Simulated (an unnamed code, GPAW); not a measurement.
# Work function of a 11-layer slab of Ag(110) at several levels, part 2 of 3

How far do functional and basis move the work function of a 11-layer slab of Ag(110)?

GPAW 26.7.0 and the unnamed code; unnamed-code plane waves; slab in vacuum with a dipole correction, relaxation; PAW set soft_1 (the session's first sound run).

So far, upper work function (eV): step 2 (relaxation) 4.12.

**3. Plane waves, PBE**

With the geometry fixed, the planar mean of the potential gives the vacuum level on each side.

This step: GPAW, PAW setups; slab in vacuum (GPAW 26.7.0).

The input, run.py:

```python
import json
import numpy as np
from ase import Atoms
from gpaw import GPAW, PW

slab = Atoms(
    ['Ag', 'Ag', 'Ag', 'Ag', 'Ag', 'Ag', 'Ag', 'Ag', 'Ag', 'Ag', 'Ag'],
    positions=[
        [0.00000, 0.00000, 7.00000],
        [2.04500, 1.44603, 8.44603],
        [0.00000, 0.00000, 9.89207],
        [2.04500, 1.44603, 11.33810],
        [0.00000, 0.00000, 12.78413],
        [2.04500, 1.44603, 14.28990],
        [0.00000, 0.00000, 15.77037],
        [2.04500, 1.44603, 17.26213],
        [0.00000, 0.00000, 18.73539],
        [2.04500, 1.44603, 20.25898],
        [0.00000, 0.00000, 21.63562]],
    cell=[[4.09, 0.0, 0.0], [0.0, 2.89207, 0.0], [0.0, 0.0, 28.46033]],
    pbc=[True, True, False])

slab.calc = GPAW(mode=PW(400), xc='PBE', kpts={'size': (8, 11, 1), 'gamma': True},
                 occupations={'name': 'fermi-dirac', 'width': 0.1}, nbands='160%',
                 convergence={'density': 1e-05}, maxiter=200,
                 poissonsolver={'dipolelayer': 'xy'},
                 symmetry={'tolerance': 1e-3}, txt='slab.txt')
result = {}
energy = slab.get_potential_energy()
fermi = slab.calc.get_fermi_level()
v = slab.calc.get_electrostatic_potential().mean((0, 1)) - fermi
n = slab.calc.get_pseudo_density().mean((0, 1))
L = slab.cell[2, 2]
z = np.arange(len(v)) * L / len(v)
low, high = slab.positions[:, 2].min(), slab.positions[:, 2].max()
below, above = np.interp([low - 4.8, high + 4.8], z, v)
slopes = [np.interp(x, z, np.gradient(v, z)) for x in (low - 4.8, high + 4.8)]
eps = np.array([[slab.calc.get_eigenvalues(k, s) for k in range(len(slab.calc.get_ibz_k_points()))]
                for s in range(slab.calc.get_number_of_spins())]) - fermi
top, bottom = eps[eps < 0].max(), eps[eps > 0].min()
dipole = slab.get_dipole_moment()[2]
print(f'energy {energy:.4f} eV, Fermi level {fermi:.4f} eV, dipole {dipole:.5f} e A')
print(f'potential 4.8 A off the faces, from the Fermi level: lower {below:.4f} eV, upper {above:.4f} eV')
print(f'slope of the potential there: lower {slopes[0]:.5f}, upper {slopes[1]:.5f} eV/A')
print(f'nearest levels on the mesh: {top:.4f} and {bottom:.4f} eV')
print('magnetic moment', round(slab.get_magnetic_moment(), 3))
result.update(energy=energy, fermi=fermi, dipole=dipole, below=below, above=above, slopes=slopes, edges=[top, bottom],
              z=z.tolist(), v=v.tolist(), n=n.tolist(), positions=slab.positions.tolist(),
              forces=slab.get_forces(apply_constraint=False).tolist(), moments=slab.get_magnetic_moments().tolist())
json.dump(result, open('result.json', 'w'))
```

The run is started by

```sh
$ OMP_NUM_THREADS=1 OPENBLAS_NUM_THREADS=1 python run.py
```

The log of the run:

```text
energy -29.7817 eV, Fermi level 2.8136 eV, dipole -0.00152 e A
potential 4.8 A off the faces, from the Fermi level: lower 4.1098 eV, upper 4.1326 eV
slope of the potential there: lower -0.00062, upper 0.00051 eV/A
nearest levels on the mesh: -0.0285 and 0.0184 eV
magnetic moment 0.0
```

This step gave:

| Property | Result |
| --- | --- |
| dipole along the normal | -0.001524 e·Å |
| levels nearest the Fermi level on the mesh | -0.02853, 0.01837 eV from the Fermi level |
| upper work function | 4.133 eV |
| lower work function | 4.110 eV |

The electrostatic potential energy of an electron (without an applied field's), less the Fermi level, planar mean oscillates, so the rows of the table below give means over windows of 1.48 Å about each position, cut where the curve ends. Its maxima inside the range that stand out by 2 % of the span (Å: eV): 7.7: -4.58, 9.2: -4.78, 10.6: -4.79, 12.0: -4.82, 13.5: -4.05, 15.1: -4.34, 16.5: -4.20, 18.0: -4.40, 19.5: -3.81, 21.0: -5.47. Its minima: 7.1: -11.4, 8.4: -11.9, 9.9: -12.0, 11.4: -11.9, 12.8: -11.9, 14.3: -11.8, 15.8: -11.8, 17.3: -11.8, 18.8: -11.8, 20.2: -11.9, 21.6: -11.6.

The electrostatic potential energy of an electron (without an applied field's), less the Fermi level, planar mean by z; means over each step:

```csv
z (Å),"electrostatic potential energy of an electron (without an applied field's), less the Fermi level, planar mean (eV)"
0.74,4.11
2.22,4.11
3.70,4.10
5.18,3.67
6.66,-5.54
8.14,-8.16
9.62,-8.26
11.10,-8.26
12.58,-8.13
14.06,-7.85
15.54,-7.95
17.02,-7.93
18.50,-7.96
19.98,-7.86
21.46,-7.90
22.94,2.39
24.42,4.09
25.90,4.13
27.38,4.13
```

The pseudo valence density, planar mean oscillates, so the rows of the table below give means over windows of 1.48 Å about each position, cut where the curve ends. Its maxima inside the range that stand out by 2 % of the span (Å: e/Å³): 7.0: 1.59, 8.4: 1.63, 9.9: 1.63, 11.4: 1.61, 12.9: 1.58, 14.3: 1.61, 15.8: 1.61, 17.3: 1.62, 18.8: 1.62, 20.2: 1.63, 21.7: 1.56. Its minima: 7.8: 0.509, 9.1: 0.522, 10.5: 0.507, 12.0: 0.496, 13.5: 0.450, 15.0: 0.473, 16.4: 0.468, 17.9: 0.486, 19.4: 0.457, 20.9: 0.571.

Table of pseudo valence density, planar mean by z; means over each step:

```csv
z (Å),"pseudo valence density, planar mean (e/Å³)"
2.22,1.1e-5
3.70,3.8e-4
5.18,0.0177
6.66,0.815
8.14,0.989
9.62,0.988
11.10,0.987
12.58,0.981
14.06,0.962
15.54,0.970
17.02,0.967
18.50,0.970
19.98,0.961
21.46,0.980
22.94,0.0933
24.42,0.00138
25.90,3.7e-5
```

Force by atom:

```csv
atom,x (eV/Å),y (eV/Å),z (eV/Å),size
Ag1,0.000,0.000,0.064,0.064
Ag2,0.000,0.000,-0.331,0.331
Ag3,0.000,0.000,-0.043,0.043
Ag4,0.000,0.000,0.100,0.100
Ag5,0.000,0.000,0.213,0.213
Ag6,0.000,0.000,0.003,0.003
Ag7,0.000,0.000,-0.009,0.009
Ag8,0.000,0.000,-0.006,0.006
Ag9,0.000,0.000,0.003,0.003
Ag10,0.000,0.000,-0.002,0.002
Ag11,0.000,0.000,0.014,0.014
```

The potential is flat to 6.2e-4 eV/Å where it is read, so the vacuum is wide enough. The geometry is the other program's minimum; here the largest force on a free atom is 0.014 eV/Å.

**4. Self-consistent run: xc = "revPBE"**

The same geometry under revPBE, to see how far the functional moves the levels against the vacuum.

Edit run.py of step 3 so:

```diff
@@ -22,3 +22,3 @@
 
-slab.calc = GPAW(mode=PW(400), xc='PBE', kpts={'size': (8, 11, 1), 'gamma': True},
+slab.calc = GPAW(mode=PW(400), xc='revPBE', kpts={'size': (8, 11, 1), 'gamma': True},
                  occupations={'name': 'fermi-dirac', 'width': 0.1}, nbands='160%',
```

The log of the run:

```text
energy -25.3099 eV, Fermi level 2.9515 eV, dipole -0.00161 e A
potential 4.8 A off the faces, from the Fermi level: lower 3.9339 eV, upper 3.9580 eV
slope of the potential there: lower -0.00071, upper 0.00055 eV/A
nearest levels on the mesh: -0.0310 and 0.0212 eV
magnetic moment 0.0
```

Numbers from this step:

* dipole along the normal: -0.001609 e·Å
* levels nearest the Fermi level on the mesh: -0.03099, 0.02124 eV from the Fermi level
* upper work function: 3.958 eV
* lower work function: 3.934 eV

The electrostatic potential energy of an electron (without an applied field's), less the Fermi level, planar mean oscillates, so the rows of the table below give means over windows of 1.48 Å about each position, cut where the curve ends. Its maxima inside the range that stand out by 2 % of the span (Å: eV): 7.7: -4.70, 9.2: -4.89, 10.6: -4.91, 12.0: -4.94, 13.5: -4.17, 15.1: -4.45, 16.5: -4.31, 18.0: -4.51, 19.5: -3.93, 21.0: -5.59. Its minima: 7.1: -11.5, 8.4: -12.0, 9.9: -12.1, 11.4: -12.0, 12.8: -12.0, 14.3: -11.9, 15.8: -11.9, 17.3: -11.9, 18.8: -11.9, 20.2: -12.0, 21.6: -11.7.

The electrostatic potential energy of an electron (without an applied field's), less the Fermi level, planar mean by z; means over each step:

```csv
z (Å),"electrostatic potential energy of an electron (without an applied field's), less the Fermi level, planar mean (eV)"
0.74,3.94
2.22,3.93
3.70,3.92
5.18,3.49
6.66,-5.67
8.14,-8.27
9.62,-8.37
11.10,-8.36
12.58,-8.24
14.06,-7.96
15.54,-8.05
17.02,-8.04
18.50,-8.07
19.98,-7.97
21.46,-8.01
22.94,2.23
24.42,3.92
25.90,3.96
27.38,3.96
```

The pseudo valence density, planar mean oscillates, so the rows of the table below give means over windows of 1.48 Å about each position, cut where the curve ends. Its maxima inside the range that stand out by 2 % of the span (Å: e/Å³): 7.0: 1.59, 8.4: 1.63, 9.9: 1.63, 11.4: 1.62, 12.9: 1.58, 14.3: 1.61, 15.8: 1.61, 17.3: 1.62, 18.8: 1.62, 20.2: 1.63, 21.7: 1.56. Its minima: 7.8: 0.508, 9.1: 0.521, 10.5: 0.507, 12.0: 0.495, 13.5: 0.449, 15.0: 0.472, 16.4: 0.467, 17.9: 0.485, 19.4: 0.457, 20.9: 0.570.

Table of pseudo valence density, planar mean by z; means over each step:

z (Å), pseudo valence density, planar mean (e/Å³) and a bar:
```
     2.22       0.00 
     3.70       0.00 
     5.18       0.02 #
     6.66       0.82 #########################
     8.14       0.99 ##############################
     9.62       0.99 ##############################
    11.10       0.99 ##############################
    12.58       0.98 ##############################
    14.06       0.96 #############################
    15.54       0.97 #############################
    17.02       0.97 #############################
    18.50       0.97 #############################
    19.98       0.96 #############################
    21.46       0.98 ##############################
    22.94       0.09 ###
    24.42       0.00 
    25.90       0.00
```

Force by atom:

```csv
atom,x (eV/Å),y (eV/Å),z (eV/Å),size
Ag1,0.000,0.000,-0.123,0.123
Ag2,0.000,0.000,-0.364,0.364
Ag3,0.000,0.000,-0.042,0.042
Ag4,0.000,0.000,0.105,0.105
Ag5,0.000,0.000,0.223,0.223
Ag6,0.000,0.000,0.004,0.004
Ag7,0.000,0.000,-0.008,0.008
Ag8,0.000,0.000,-0.004,0.004
Ag9,0.000,0.000,0.002,0.002
Ag10,0.000,0.000,0.018,0.018
Ag11,0.000,0.000,0.205,0.205
```

The upper face's work function is 3.958 eV, against 4.133 eV in the first plane-wave PBE run at this geometry.

**5. Self-consistent run: xc = "RPBE"**

The same geometry under RPBE, to see how far the functional moves the levels against the vacuum.

Edit run.py of step 4 so:

```diff
@@ -22,3 +22,3 @@
 
-slab.calc = GPAW(mode=PW(400), xc='revPBE', kpts={'size': (8, 11, 1), 'gamma': True},
+slab.calc = GPAW(mode=PW(400), xc='RPBE', kpts={'size': (8, 11, 1), 'gamma': True},
                  occupations={'name': 'fermi-dirac', 'width': 0.1}, nbands='160%',
```

The log of the run:

```text
energy -24.3016 eV, Fermi level 2.9853 eV, dipole -0.00156 e A
potential 4.8 A off the faces, from the Fermi level: lower 3.9138 eV, upper 3.9371 eV
slope of the potential there: lower -0.00070, upper 0.00058 eV/A
nearest levels on the mesh: -0.0306 and 0.0153 eV
magnetic moment 0.0
```

This step gave:

| Item | Value |
| --- | --- |
| dipole along the normal | -0.001563 e·Å |
| levels nearest the Fermi level on the mesh | -0.03059, 0.01527 eV from the Fermi level |
| upper work function | 3.937 eV |
| lower work function | 3.914 eV |

The electrostatic potential energy of an electron (without an applied field's), less the Fermi level, planar mean oscillates, so the rows of the table below give means over windows of 1.48 Å about each position, cut where the curve ends. Its maxima inside the range that stand out by 2 % of the span (Å: eV): 7.7: -4.75, 9.2: -4.94, 10.6: -4.95, 12.0: -4.98, 13.5: -4.21, 15.1: -4.50, 16.5: -4.36, 18.0: -4.55, 19.5: -3.98, 21.0: -5.63. Its minima: 7.1: -11.5, 8.4: -12.1, 9.9: -12.1, 11.4: -12.1, 12.8: -12.0, 14.3: -11.9, 15.8: -11.9, 17.3: -12.0, 18.8: -11.9, 20.2: -12.0, 21.6: -11.7.

The electrostatic potential energy of an electron (without an applied field's), less the Fermi level, planar mean by z; means over each step:

```csv
z (Å),"electrostatic potential energy of an electron (without an applied field's), less the Fermi level, planar mean (eV)"
0.74,3.92
2.22,3.91
3.70,3.90
5.18,3.46
6.66,-5.71
8.14,-8.31
9.62,-8.41
11.10,-8.40
12.58,-8.28
14.06,-8.00
15.54,-8.09
17.02,-8.08
18.50,-8.11
19.98,-8.01
21.46,-8.05
22.94,2.19
24.42,3.89
25.90,3.94
27.38,3.94
```

The upper face's work function is 3.937 eV, against 4.133 eV in the first plane-wave PBE run at this geometry.

**6. OptPBE vdW: xc = "optPBE-vdW"**

The same geometry under optPBE-vdW, to see how far the functional moves the levels against the vacuum (the van der Waals functionals take revPBE setups).

Edit run.py of step 5 so:

```diff
@@ -22,3 +22,3 @@
 
-slab.calc = GPAW(mode=PW(400), xc='RPBE', kpts={'size': (8, 11, 1), 'gamma': True},
+slab.calc = GPAW(mode=PW(400), xc='optPBE-vdW', kpts={'size': (8, 11, 1), 'gamma': True},
                  occupations={'name': 'fermi-dirac', 'width': 0.1}, nbands='160%',
```

The log of the run:

```text
energy -191.6455 eV, Fermi level 2.7678 eV, dipole -0.00126 e A
potential 4.8 A off the faces, from the Fermi level: lower 4.3175 eV, upper 4.3359 eV
slope of the potential there: lower -0.00091, upper 0.00091 eV/A
nearest levels on the mesh: -0.0226 and 0.0362 eV
magnetic moment 0.0
```

This step gave:

```
dipole along the normal                    : -0.001255 e·Å
levels nearest the Fermi level on the mesh : -0.02256, 0.03625 eV from the Fermi level
upper work function                        : 4.336 eV
lower work function                        : 4.317 eV
```

The upper face's work function is 4.336 eV, against 4.133 eV in the first plane-wave PBE run at this geometry.

**7. Self-consistent run: xc = "vdW-DF2"**

The same geometry under vdW-DF2, to see how far the functional moves the levels against the vacuum (the van der Waals functionals take revPBE setups).

Edit run.py of step 6 so:

```diff
@@ -22,3 +22,3 @@
 
-slab.calc = GPAW(mode=PW(400), xc='optPBE-vdW', kpts={'size': (8, 11, 1), 'gamma': True},
+slab.calc = GPAW(mode=PW(400), xc='vdW-DF2', kpts={'size': (8, 11, 1), 'gamma': True},
                  occupations={'name': 'fermi-dirac', 'width': 0.1}, nbands='160%',
```

The log of the run:

```text
energy -1047.5228 eV, Fermi level 2.7567 eV, dipole -0.00070 e A
potential 4.8 A off the faces, from the Fermi level: lower 4.5989 eV, upper 4.6095 eV
slope of the potential there: lower -0.00192, upper 0.00158 eV/A
nearest levels on the mesh: -0.0140 and 0.0117 eV
magnetic moment 0.0
```

Numbers from this step:

```yaml
dipole_along_the_normal: -7.03e-4 e·Å
levels_nearest_the_fermi_level_on_the_mesh: -0.01399, 0.01172 eV from the Fermi level
upper_work_function: 4.610 eV
lower_work_function: 4.599 eV
```

The upper face's work function is 4.610 eV, against 4.133 eV in the first plane-wave PBE run at this geometry.

**8. Self-consistent run: xc = "LDA"**

The same geometry under LDA, to see how far the functional moves the levels against the vacuum.

Edit run.py of step 7 so:

```diff
@@ -22,3 +22,3 @@
 
-slab.calc = GPAW(mode=PW(400), xc='vdW-DF2', kpts={'size': (8, 11, 1), 'gamma': True},
+slab.calc = GPAW(mode=PW(400), xc='LDA', kpts={'size': (8, 11, 1), 'gamma': True},
                  occupations={'name': 'fermi-dirac', 'width': 0.1}, nbands='160%',
```

The log of the run:

```text
energy -40.3639 eV, Fermi level 2.3934 eV, dipole -0.00164 e A
potential 4.8 A off the faces, from the Fermi level: lower 4.5165 eV, upper 4.5410 eV
slope of the potential there: lower -0.00034, upper 0.00029 eV/A
nearest levels on the mesh: -0.0292 and 0.0307 eV
magnetic moment 0.0
```

This step gave:

```
dipole along the normal                    : -0.001642 e·Å
levels nearest the Fermi level on the mesh : -0.02924, 0.03071 eV from the Fermi level
upper work function                        : 4.541 eV
lower work function                        : 4.516 eV
```

The upper face's work function is 4.541 eV, against 4.133 eV in the first plane-wave PBE run at this geometry.

**9. Real-space grid: mode = "fd"**

A real-space grid is a second complete basis, so it checks the plane-wave result.

Edit run.py of step 8 so:

```diff
@@ -3,3 +3,3 @@
 from ase import Atoms
-from gpaw import GPAW, PW
+from gpaw import GPAW
 
@@ -22,3 +22,3 @@
 
-slab.calc = GPAW(mode=PW(400), xc='LDA', kpts={'size': (8, 11, 1), 'gamma': True},
+slab.calc = GPAW(mode='fd', h=0.18, xc='PBE', kpts={'size': (8, 11, 1), 'gamma': True},
                  occupations={'name': 'fermi-dirac', 'width': 0.1}, nbands='160%',
```

The log of the run:

```text
energy -30.5129 eV, Fermi level -4.1177 eV, dipole -0.00143 e A
potential 4.8 A off the faces, from the Fermi level: lower 4.1066 eV, upper 4.1285 eV
slope of the potential there: lower -0.00043, upper 0.00041 eV/A
nearest levels on the mesh: -0.0288 and 0.0183 eV
magnetic moment 0.0
```

This step gave:

```yaml
dipole_along_the_normal: -0.001427 e·Å
levels_nearest_the_fermi_level_on_the_mesh: -0.02879, 0.01827 eV from the Fermi level
upper_work_function: 4.128 eV
lower_work_function: 4.107 eV
```

The upper face's work function is 4.128 eV, against 4.133 eV in the first plane-wave PBE run at this geometry.

**10. The ladder**

The series side by side:

```csv
no.,run,upper work function (eV),lower work function (eV)
1,pw,4.133,4.110
2,revPBE,3.958,3.934
3,RPBE,3.937,3.914
4,optPBE vdW,4.336,4.317
5,vdW DF2,4.610,4.599
6,LDA,4.541,4.516
7,fd,4.128,4.107
```

[end of part 2 of 3]

[Logs are printed without paths, hosts, clocks, repeated set-up lines and the standing remarks that a program may print on its own settings, such as how far it seeks lower states.]

[Hosts, paths, dates, database ids (printed as entryN), source tags and the programs' standing remarks are cut or masked in the printed files.]
